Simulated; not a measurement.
# H-type MoS2 bilayer (3R stacking) in a perpendicular field, part 2 of 4

Aim: how the H-type MoS2 bilayer (3R stacking) screens a field along its normal, and what the field does to its bands. A positive field points along +c.

Plane-wave DFT, PBEsol-D3(BJ), built-in PAW (set soft_1); PAW set soft_1 (the session's first sound run).

So far. Step 2 (Relaxing the slab): The lattice constant a goes from 3.180 to 3.116 Å.

## Step 3: Single point, field 0

A sawtooth potential applies the field, turning back in the middle of the vacuum. With the dipole correction the typed value is the field outside the slab. The induced dipole is small, so the SCF threshold is tight.

The cell differs from the one that the last finished run ended in (c 50.025 → 26.936 Å).

Input file input.yaml:

```yaml
crystal:
  lattice:
    - [3.1161008101, 0.0, 0.0]
    - [-1.5580504051, 2.6986224623, 0.0]
    - [0.0, 0.0, 26.9363423753]
  atoms:
    - { symbol: S, position: [0.3333333333, 0.6666666667, 0.3341210872] }
    - { symbol: Mo, position: [0.0, 0.0, 0.3921934622] }
    - { symbol: S, position: [0.3333333333, 0.6666666667, 0.4500948978] }
    - { symbol: S, position: [0.6666666667, 0.3333333333, 0.5498816983] }
    - { symbol: Mo, position: [0.3333333333, 0.6666666667, 0.6078650402] }
    - { symbol: S, position: [0.6666666667, 0.3333333333, 0.6658789128] }
kpoints:
  mp_grid: { grid: [18, 18, 1] }
  band_path:
    path: [[0, 0, 0], [0.5, 0, 0], [0.33333333, 0.33333333, 0], [0, 0, 0]]
    npoints: 16
hamiltonian:
  xc: pbesol
  dispersion: d3bj
  pseudopotentials: { kind: paw, paw: { folder: soft_1 }, xc_functional: pbe }
scf:
  occupations: { method: fermi_dirac, width: 0.02585 }
  convergence: { dr2_threshold: 1.0e-10 }
efield:
  axis: 3
  dipole_correction: true
  ramp_position: 0.97
  ramp_width: 0.06
  amplitude: 0
output:
  dos: { projected: true, e_range: [-6, 5] }
  bader: true
  write_potential: true
  write_density: true
  volumetric_format: npy
  elf: true
```

Run with:

```sh
$ dft run input.yaml --threads 4 --pin off --max-ram 6144MiB --backend cpu --events-out ev --progress --plain --runs-dir out
```

Numbers of over 12 decimals in the logs are rounded to 6 here.

What it wrote:

```text
[...]
Crystal: 6 atoms, lattice volume = 226.513 Å³
Basis set: ecut = 420 eV, 4399 PW (Γ)
Bands: 32, of which v1, the nominal top of the filled ones, is band 26 counted from 1 (25 counted from 0)
Symmetry: 6 space group operations
[...]
k-points: 37 of 324 (time reversal used)
[...]
SCF iter   1: F=—  HF=-13345.000855 eV  |F-HF|=—  |Δ(HF+E_count)|=         —  Δρ=5.83e-2  dr2=1.10e1  ethr=3.10e-3  p=0.000 e·Å  D=1.73e-9 V/Å  ΔV_dip=-0.00 eV  dr2_dipole=4.29e-4  V_vac-E_F(+/−)=5.26/5.26 eV  ⟨swp⟩=13.2  Hψ=8103  notcnv=0
efield: sawtooth ramp at fractional position 0.9700 (set: `efield.ramp_position`, or a place that a band, a saddle search or an elastic batch's reference lends), width 0.0600; the density the first Hamiltonian is built on has a dipole p = 0.000 e·Å; the dipole correction subtracts the counter field D = 1.73e-9 V/Å, which shifts the + side's vacuum level by -0.00 eV against the − side's; the planar-averaged density in the ramp window peaks in size at 2.4e-7 e/Å³
[...]
SCF iter   2: F=—  HF=-13342.949053 eV  |F-HF|=—  |Δ(HF+E_count)|=    2.05e0  Δρ=2.65e-2  dr2=4.57e0  ethr=3.10e-3  p=0.004 e·Å  D=3.41e-3 V/Å  ΔV_dip=-0.09 eV  dr2_dipole=6.68e-5  V_vac-E_F(+/−)=6.01/6.10 eV  ⟨swp⟩=4.0  Hψ=3120  notcnv=0  defer=59
[...]
SCF iter  15: F=-13342.264962 eV  HF=-13342.264962 eV  |F-HF|=6.37e-11  |Δ(HF+E_count)|=  2.91e-11  Δρ=7.92e-8  dr2=6.41e-11  ethr=1.00e-12  p=0.005 e·Å  D=4.34e-3 V/Å  ΔV_dip=-0.12 eV  dr2_dipole=5.25e-12  V_vac-E_F(+/−)=4.69/4.81 eV  ⟨swp⟩=12.8  Hψ=3875  notcnv=0
SCF 1 converged in 15 iterations: F = -13342.264962 eV  dr2 = 6.41e-11
[...]
NSCF: frozen V_eff on 49 k-points
efield: sawtooth ramp at fractional position 0.9700 (kept from the solve that this one continues, or follows in the run), width 0.0600; the density the first Hamiltonian is built on has a dipole p = 0.005 e·Å; the dipole correction subtracts the counter field D = 4.34e-3 V/Å, which shifts the + side's vacuum level by -0.12 eV against the − side's; the planar-averaged density in the ramp window peaks in size at 2.4e-7 e/Å³
[...]
SCF converged after 15 iterations
Free energy (F): -13342.264962 eV
[...]
Internal energy: -13342.264962 eV  (E = F + TS)
E sigma→0 (E₀):  -13342.264962 eV
Fermi energy:    2.847945 eV
Dipole field:    D = 0.004342 V/Å  (p = 0.005435 e·Å, saw-weighted, corrected)
Work function:   Φ+ = 4.6946 eV   Φ− = 4.8115 eV
Levels:          The Fermi level and band energies are counted from a zero that moves with the ramp; work functions are not
[...]
--- Band table (eV; the first three rows and the last of 37) ---
  k-point 0: bands = [... 22 lower, 0.2761, 0.4073, 1.2851, 2.3799, 4.4928, 4.4928, 4.6301, 4.6301, ... 2 higher]
  k-point 1: bands = [... 22 lower, 0.2889, 0.6538, 1.2858, 2.2943, 4.4435, 4.5534, 4.5541, 4.6803, ... 2 higher]
  k-point 2: bands = [... 22 lower, 0.3568, 0.8270, 1.2629, 2.0241, 4.3141, 4.3397, 4.4406, 4.4897, ... 2 higher]
  k-point 36: bands = [... 22 lower, -0.6928, -0.4259, 1.5926, 1.7247, 3.4947, 3.5973, 4.5382, 4.5970, ... 2 higher]
--- Bader charges: 6 sites ---
  site symbol  charge [e]  shift [e]
     0      S     -0.5905     0.0014
     1     Mo      1.1778     0.0028
     2      S     -0.5903     0.0014
     3      S     -0.5839     0.0014
     4     Mo      1.1769     0.0028
     5      S     -0.5901     0.0014
  estimated error of the sums over rays = 3.8e-4 e
```

Elapsed: 20 s, on 4 threads of Intel Xeon Platinum 8375C at 2.90GHz (Ice Lake), shared host; peak memory 0.71 GiB; 76 s of CPU time.

Reading the cycles: dr2 is the Hartree energy of the density residual (eV), the measure of convergence; HF is the Harris–Foulkes estimate of the energy, which meets the free energy F at convergence.

This step gave:

```
gap on the k-mesh                  : 0.9941 eV
dipole along the normal            : 0.005435 e·Å
gap along the path                 : 0.9840 eV
smallest direct gap along the path : 1.770 eV
step between the vacuum levels     : -0.1169 eV
ionisation energy, upper face      : 5.163 eV
electron affinity, upper face      : 4.179 eV
ionisation energy, lower face      : 5.280 eV
gap, the smaller of path and mesh  : 0.9840 eV
```

Running mean over a fixed 2.7 Å (it still follows the layers) of the planar mean; the ramp of the sawtooth is left out. Table of electron's electrostatic potential energy less the Fermi level by z:

| z (Å) | electron's electrostatic potential energy less the Fermi level (eV) |
| --- | --- |
| 3.5 | 4.81 |
| 4.0 | 4.81 |
| 4.5 | 4.81 |
| 5.0 | 4.81 |
| 5.5 | 4.80 |
| 6.0 | 4.78 |
| 6.5 | 4.65 |
| 7.0 | 4.03 |
| 7.5 | 1.94 |
| 8.0 | -0.809 |
| 8.5 | -3.26 |
| 9.0 | -6.60 |
| 9.5 | -10.7 |
| 10.0 | -12.4 |
| 10.5 | -12.2 |
| 11.0 | -12.4 |
| 11.5 | -11.5 |
| 12.0 | -7.77 |
| 12.5 | -4.25 |
| 13.0 | -2.89 |
| 13.5 | -2.68 |
| 14.0 | -3.01 |
| 14.5 | -4.66 |
| 15.0 | -8.39 |
| 15.5 | -11.9 |
| 16.0 | -12.5 |
| 16.5 | -12.4 |
| 17.0 | -12.5 |
| 17.5 | -10.4 |
| 18.0 | -6.21 |
| 18.5 | -3.06 |
| 19.0 | -0.577 |
| 19.5 | 2.17 |
| 20.0 | 4.05 |
| 20.5 | 4.57 |
| 21.0 | 4.67 |
| 21.5 | 4.69 |
| 22.0 | 4.69 |
| 22.5 | 4.69 |
| 23.0 | 4.69 |
| 23.5 | 4.69 |

The density of states has structure finer than the step of the table below, so its rows give means over 0.2 eV, whole bins alone (the curve runs from -6 to 1.58 eV). Peaks (eV: height): -4.95: 8.92, -4.35: 13.8, -3.16: 9.27, -2.06: 9.49, 1.11: 8.86, 1.33: 19.6, 1.53: 8.97.

The density of states by energy, zero at the Fermi level of the run, which the smearing sets inside the gap; means over each step:

```csv
energy (eV),density of states (states/eV a cell)
-5.8,1.48
-5.6,2.40
-5.4,4.51
-5.2,6.52
-5.0,6.10
-4.8,3.40
-4.6,5.97
-4.4,8.66
-4.2,5.35
-4.0,3.43
-3.8,3.14
-3.6,3.31
-3.4,4.49
-3.2,6.60
-3.0,6.99
-2.8,4.97
-2.6,4.52
-2.4,4.56
-2.2,3.23
-2.0,7.77
-1.8,5.14
-1.6,4.37
-1.4,2.01
-1.2,0.759
-1.0,0.268
-0.8,0.255
-0.6,0.250
-0.4,0.0164
-0.2,0
0.0,0
0.2,0
0.4,0
0.6,1.50
0.8,3.71
1.0,4.55
1.2,6.91
1.4,9.43
```

Projected DOS per atom over height of the atomic layer and energy from the Fermi level. Layers: S Mo S S Mo S from below.

Ten even steps from '0' (0.00 states/eV) to '9' (2.72 states/eV), each cell a mean:
```
392293
151171
010131
000000
000000
000000
000000
000000
020010
151141
342262
312212
423313
444434
121323
121121
232222
443343
332223
333334
112222
100000
```
Columns: height of the atomic layer (Å) from 9 to 17.9 (not evenly spaced); rows upwards: energy from the Fermi level (eV) from -5.96 to 1.51.

The electronic bands at the labelled points (eV, zero at the Fermi level of the run, which the smearing sets inside the gap):

| point | band 23 | band 24 | band 25 | band 26 | band 27 | band 28 | band 29 | band 30 |
| --- | --- | --- | --- | --- | --- | --- | --- | --- |
| Γ | -2.57 | -2.44 | -1.56 | -0.47 | 1.64 | 1.64 | 1.78 | 1.78 |
| halfway | -2.83 | -2.32 | -2.08 | -1.89 | 0.82 | 1.17 | 1.31 | 1.42 |
| M | -2.17 | -1.96 | -1.93 | -1.81 | 1.24 | 1.35 | 1.67 | 1.88 |
| halfway | -3.24 | -3.03 | -1.57 | -1.41 | 1.10 | 1.21 | 1.94 | 2.14 |
| K | -3.54 | -3.27 | -1.26 | -1.12 | 0.65 | 0.75 | 1.69 | 1.75 |
| halfway | -2.36 | -2.14 | -2.06 | -1.97 | 0.53 | 0.97 | 1.39 | 1.41 |
| Γ | -2.57 | -2.44 | -1.56 | -0.47 | 1.64 | 1.64 | 1.78 | 1.78 |

Electrostatic potential energy in the ca plane at fractional y = 0.667, with atoms of S and Mo within 0.2 Å of it. With pseudopotentials it is smooth inside the atoms' cores, unlike the true potential.

Ten even steps from '0' (-44 eV) to '9' (8 eV), each cell a mean:
```
99999999999999999999988655789999998778888888
99999999999999999999988645789999998777888888
99999999999999999998788767887889999888866688
99999999999999999973247888752268999988510158
99999999999999999840104888611127999997200027
99999999999999999841204888611127999997100027
99999999999999999972136888741158999998400048
99999999999999999997778777887789999888765678
```
Columns run along c (16.0 Å, from fractional 0.07 to 0.66 of the cell; values clipped at the 3rd and 97th percentile), rows up along a (3.1 Å). Atoms in or near the plane, at fractional coordinates: S at (0.33, 0.33), S at (0.45, 0.33), Mo at (0.61, 0.33).

ELF in the ca plane at fractional y = 0.667, with atoms of S and Mo within 0.2 Å of it. It is the smooth field of the valence electrons, not physical close to the nuclei.

Values, 5 rows by 16 columns, each cell a mean:
```
0.00 0.00 0.00 0.00 0.00 0.01 0.11 0.27 0.25 0.24 0.26 0.09 0.62 0.71 0.31 0.53
0.00 0.00 0.00 0.00 0.00 0.10 0.47 0.62 0.30 0.31 0.62 0.30 0.46 0.59 0.30 0.41
0.00 0.00 0.00 0.00 0.03 0.44 0.88 0.53 0.47 0.50 0.53 0.69 0.14 0.30 0.61 0.42
0.00 0.00 0.00 0.00 0.04 0.50 0.90 0.33 0.49 0.51 0.33 0.74 0.09 0.25 0.62 0.46
0.00 0.00 0.00 0.00 0.01 0.22 0.70 0.76 0.37 0.40 0.76 0.47 0.32 0.47 0.40 0.37
```
Columns run along c (16.0 Å, from fractional 0.07 to 0.66 of the cell), rows up along a (3.1 Å). Atoms in or near the plane, at fractional coordinates: S at (0.33, 0.33), S at (0.45, 0.33), Mo at (0.61, 0.33).

Valence density in the ca plane at fractional y = 0.667, with atoms of S and Mo within 0.2 Å of it. It is the smooth field of the valence electrons, not physical close to the nuclei.

Ten steps, logarithmic in the rise over the least value, from '0' (0.0 e/Å³) to '9' (6.9 e/Å³), each cell a mean:
```
00000000000000000112333455433221123444433344
00000000000000000012333455433221123444433344
00000000000000000134444444444432123344445444
00000000000000001345655433456553212234578754
00000000000000001355455433565564211234799974
00000000000000002455455433554564211224799974
00000000000000001355665433456553212234688864
00000000000000000134444444444432112344455544
```
Columns run along c (16.0 Å, from fractional 0.07 to 0.66 of the cell), rows up along a (3.1 Å). Atoms in or near the plane, at fractional coordinates: S at (0.33, 0.33), S at (0.45, 0.33), Mo at (0.61, 0.33).

The gap is 0.98 eV, with the valence edge 5.16 eV and the conduction edge 4.18 eV under the upper vacuum level.

## Step 4: Atoms held, field 0.1 V/Å

input.yaml, as its differences from that of step 3:

```diff
@@ -27,8 +27,6 @@
   dipole_correction: true
-  ramp_position: 0.97
-  ramp_width: 0.06
-  amplitude: 0
+  ramp_position: 0.9443
+  ramp_width: 0.1114
+  amplitude: 0.1
 output:
-  dos: { projected: true, e_range: [-6, 5] }
-  bader: true
   write_potential: true
@@ -36,2 +34 @@
   volumetric_format: npy
-  elf: true
```

What it wrote:

```text
[...]
Crystal: 6 atoms, lattice volume = 226.513 Å³
Basis set: ecut = 420 eV, 4399 PW (Γ)
Bands: 32, of which v1, the nominal top of the filled ones, is band 26 counted from 1 (25 counted from 0)
Symmetry: 6 space group operations
[...]
k-points: 37 of 324 (time reversal used)
[...]
k-point 0: bands = [... 22 lower, 0.2464, 0.4061, 1.2861, 2.3777, 4.5034, 4.5034, 4.6302, 4.6302, ... 2 higher]
  k-point 1: bands = [... 22 lower, 0.2904, 0.6500, 1.2867, 2.2919, 4.4596, 4.5500, 4.5604, 4.6879, ... 2 higher]
  k-point 2: bands = [... 22 lower, 0.3602, 0.8242, 1.2638, 2.0210, 4.3300, 4.3606, 4.4120, 4.5000, ... 2 higher]
  k-point 36: bands = [... 22 lower, -0.6606, -0.4494, 1.6245, 1.6925, 3.5265, 3.5651, 4.5703, 4.5758, ... 2 higher]
[key lines of the parts left out:]
SCF converged after 16 iterations
Free energy (F): -13342.267898 eV
Fermi energy:    2.850953 eV
Dipole field:    D = 0.042576 V/Å  (p = 0.053296 e·Å, saw-weighted, corrected)
```

The job ended after 10 s (4 threads; peak memory 0.69 GiB).

The dipole is 0.0533 e·Å, 0.0479 e·Å from its value without field, and the gap 0.993 eV.

## Step 5: Single point, field -0.1 V/Å

input.yaml, as its differences from that of step 4:

```diff
@@ -29,3 +29,3 @@
   ramp_width: 0.1114
-  amplitude: 0.1
+  amplitude: -0.1
 output:
```

What it wrote:

```text
[...]
Crystal: 6 atoms, lattice volume = 226.513 Å³
Basis set: ecut = 420 eV, 4399 PW (Γ)
Bands: 32, of which v1, the nominal top of the filled ones, is band 26 counted from 1 (25 counted from 0)
Symmetry: 6 space group operations
[...]
k-points: 37 of 324 (time reversal used)
[...]
k-point 0: bands = [... 22 lower, 0.3073, 0.4068, 1.2847, 2.3826, 4.4727, 4.4727, 4.6308, 4.6308, ... 2 higher]
  k-point 1: bands = [... 22 lower, 0.2857, 0.6576, 1.2862, 2.2972, 4.4179, 4.5394, 4.5550, 4.6522, ... 2 higher]
  k-point 2: bands = [... 22 lower, 0.3504, 0.8277, 1.2644, 2.0280, 4.2786, 4.3257, 4.4731, 4.4748, ... 2 higher]
  k-point 36: bands = [... 22 lower, -0.7253, -0.4020, 1.5601, 1.7562, 3.4623, 3.6288, 4.5055, 4.6162, ... 2 higher]
[key lines of the parts left out:]
SCF converged after 15 iterations
Free energy (F): -13342.266812 eV
Fermi energy:    2.843125 eV
Dipole field:    D = -0.033901 V/Å  (p = -0.042437 e·Å, saw-weighted, corrected)
```

Run time: 10 s. Hardware: 4 threads; peak memory 0.69 GiB.

The dipole is -0.0424 e·Å, -0.0479 e·Å from its value without field, and the gap 0.970 eV.

## Step 6: Single point, field 0.5 V/Å

input.yaml, as its differences from that of step 5:

```diff
@@ -29,3 +29,3 @@
   ramp_width: 0.1114
-  amplitude: -0.1
+  amplitude: 0.5
 output:
```

What it wrote:

```text
[...]
Crystal: 6 atoms, lattice volume = 226.513 Å³
Basis set: ecut = 420 eV, 4399 PW (Γ)
Bands: 32, of which v1, the nominal top of the filled ones, is band 26 counted from 1 (25 counted from 0)
Symmetry: 6 space group operations
[...]
k-points: 37 of 324 (time reversal used)
[...]
k-point 0: bands = [... 22 lower, 0.3197, 0.3861, 1.2938, 2.3752, 4.4382, 4.4382, 4.6693, 4.6693, ... 2 higher]
  k-point 1: bands = [... 22 lower, 0.2772, 0.6377, 1.2999, 2.2891, 4.3817, 4.5133, 4.5752, 4.6419, ... 2 higher]
  k-point 2: bands = [... 22 lower, 0.3410, 0.7960, 1.2884, 2.0178, 4.2109, 4.3333, 4.4616, 4.5085, ... 2 higher]
  k-point 36: bands = [... 22 lower, -0.5361, -0.5350, 1.5582, 1.7449, 3.4303, 3.6467, 4.4736, 4.6911, ... 2 higher]
[key lines of the parts left out:]
SCF converged after 14 iterations
Free energy (F): -13342.327527 eV
Fermi energy:    2.842288 eV
Dipole field:    D = 0.195663 V/Å  (p = 0.244929 e·Å, saw-weighted, corrected)
```

Elapsed: 10 s, on 4 threads; peak memory 0.69 GiB; 40 s of CPU time.

The dipole is 0.245 e·Å, 0.239 e·Å from its value without field, and the gap 0.981 eV.

## Step 7: Single point, field -0.3 V/Å

input.yaml, as its differences from that of step 6:

```diff
@@ -29,4 +29,6 @@
   ramp_width: 0.1114
-  amplitude: 0.5
+  amplitude: -0.3
 output:
+  dos: { projected: true, e_range: [-6, 5] }
+  bader: true
   write_potential: true
@@ -34 +36,2 @@
   volumetric_format: npy
+  elf: true
```

What it wrote:

```text
[...]
Crystal: 6 atoms, lattice volume = 226.513 Å³
Basis set: ecut = 420 eV, 4399 PW (Γ)
Bands: 32, of which v1, the nominal top of the filled ones, is band 26 counted from 1 (25 counted from 0)
Symmetry: 6 space group operations
[...]
k-points: 37 of 324 (time reversal used)
[...]
k-point 36: bands = [... 22 lower, -0.7913, -0.3529, 1.4933, 1.8172, 3.3957, 3.6896, 4.4383, 4.6475, ... 2 higher]
--- Bader charges: 6 sites ---
  site symbol  charge [e]  shift [e]
     0      S     -0.5774     0.0014
     1     Mo      1.1779     0.0028
     2      S     -0.5959     0.0014
     3      S     -0.5782     0.0014
     4     Mo      1.1767     0.0028
     5      S     -0.6031     0.0014
  estimated error of the sums over rays = 4.2e-4 e
[key lines of the parts left out:]
SCF converged after 16 iterations
Free energy (F): -13342.284874 eV
Fermi energy:    2.828813 eV
Dipole field:    D = -0.110403 V/Å  (p = -0.138202 e·Å, saw-weighted, corrected)
```

Wall time 20 s (4 threads); peak memory 0.69 GiB.

The dipole is -0.138 e·Å, -0.144 e·Å from its value without field, and the gap 0.930 eV.

## Step 8: Response, atoms held

This step: plane-wave DFT, PBEsol-D3(BJ), built-in PAW (set soft_1); response to a field along the normal, atoms held; PAW set soft_1.

The dipoles give the slope, and the difference of two potentials shows where the field is screened.

Numbers from this step:

* equivalent conductor thickness p/(ε₀AE): 10.30 Å
* distance between the outer atoms: 8.936 Å

Dipole of the cell against applied field:

```csv
applied field (V/Å),dipole of the cell (e·Å)
-0.300,-0.138
-0.100,-0.0424
0.000,0.00543
0.100,0.0533
0.500,0.245
```

Local field over the applied field, running mean. From the potentials at -0.1 and 0.1 V/Å; running mean over 2.5 Å. Local field over applied field against z:

z (Å), local field over applied field and a bar:
```
      4.5      0.999 ##############################
      5.0      0.997 ##############################
      5.5      0.990 ##############################
      6.0      0.972 #############################
      6.5      0.923 ############################
      7.0      0.820 ########################
      7.5      0.664 ####################
      8.0      0.490 ##############
      8.5      0.313 #########
      9.0      0.170 ####
      9.5      0.085 ##
     10.0      0.050 
     10.5      0.035 
     11.0      0.042 
     11.5      0.061 #
     12.0      0.099 ##
     12.5      0.152 ####
     13.0      0.193 #####
     13.5      0.203 #####
     14.0      0.187 #####
     14.5      0.143 ###
     15.0      0.090 ##
     15.5      0.056 #
     16.0      0.040 
     16.5      0.036 
     17.0      0.052 #
     17.5      0.092 ##
     18.0      0.185 #####
     18.5      0.335 #########
     19.0      0.512 ###############
     19.5      0.685 ####################
     20.0      0.835 #########################
     20.5      0.932 ############################
     21.0      0.975 #############################
     21.5      0.992 ##############################
     22.0      0.997 ##############################
     22.5      0.999 ##############################
```

Electrons, planar mean, per unit field. The induced electron density by z:

| z (Å) | induced electron density (e/Å³ per V/Å) |
| --- | --- |
| 4.5 | 4.0e-6 |
| 5.0 | 1.3e-5 |
| 5.5 | 4.1e-5 |
| 6.0 | 1.3e-4 |
| 6.5 | 3.7e-4 |
| 7.0 | 0.00101 |
| 7.5 | 0.00239 |
| 8.0 | 0.00366 |
| 8.5 | 0.00197 |
| 9.0 | 9.9e-4 |
| 9.5 | 3.1e-4 |
| 10.0 | -4.2e-4 |
| 10.5 | 9.8e-5 |
| 11.0 | 2.0e-4 |
| 11.5 | 4.8e-5 |
| 12.0 | -7.8e-4 |
| 12.5 | -8.7e-4 |
| 13.0 | -0.00145 |
| 13.5 | 1.5e-4 |
| 14.0 | 0.00156 |
| 14.5 | 7.9e-4 |
| 15.0 | 6.8e-4 |
| 15.5 | -1.2e-4 |
| 16.0 | -1.8e-4 |
| 16.5 | -2.5e-5 |
| 17.0 | 4.3e-4 |
| 17.5 | -5.2e-4 |
| 18.0 | -9.3e-4 |
| 18.5 | -0.00232 |
| 19.0 | -0.00358 |
| 19.5 | -0.00218 |
| 20.0 | -9.0e-4 |
| 20.5 | -3.2e-4 |
| 21.0 | -1.1e-4 |
| 21.5 | -3.6e-5 |
| 22.0 | -1.1e-5 |
| 22.5 | -3.5e-6 |

The smaller of the gaps on the path and on the k-mesh, counted as 0 under 0.03 eV. Gap against applied field:

```csv
applied field (V/Å),gap (eV)
-0.300,0.929
-0.100,0.97
0.000,0.984
0.100,0.993
0.500,0.981
```

By hand: between -0.1 and 0.1 V/Å the dipole changes by 0.09573 e·Å, a slope of 0.4787 e·Å²/V. A perfect conductor of thickness t has p = ε₀AEt, so t = 180.95 × 0.4787 / 8.409 = 10.30 Å (e/ε₀ = 180.95 V·Å, A in Å²).

The induced dipole is that of a conductor 10.30 Å thick.

(Continued in part 3 of 4.)

[Logs are printed without paths, hosts, clocks, repeated set-up lines and the standing remarks that a program may print on its own settings, such as how far it seeks lower states.]

[Hosts, paths, dates, database ids (printed as entryN), source tags and the programs' standing remarks are cut or masked in the printed files.]

[Maps of the electrostatic potential energy from the program leave out the sawtooth potential of an applied field or a dipole correction, so their vacuum need not be flat; planar profiles and work functions include it.]

[The density of states shown here was stored with 400 of the rows of the run's finer table, so its peaks can read low, often by over a quarter, or be missed, and its means over a window can be off by a tenth or more.]
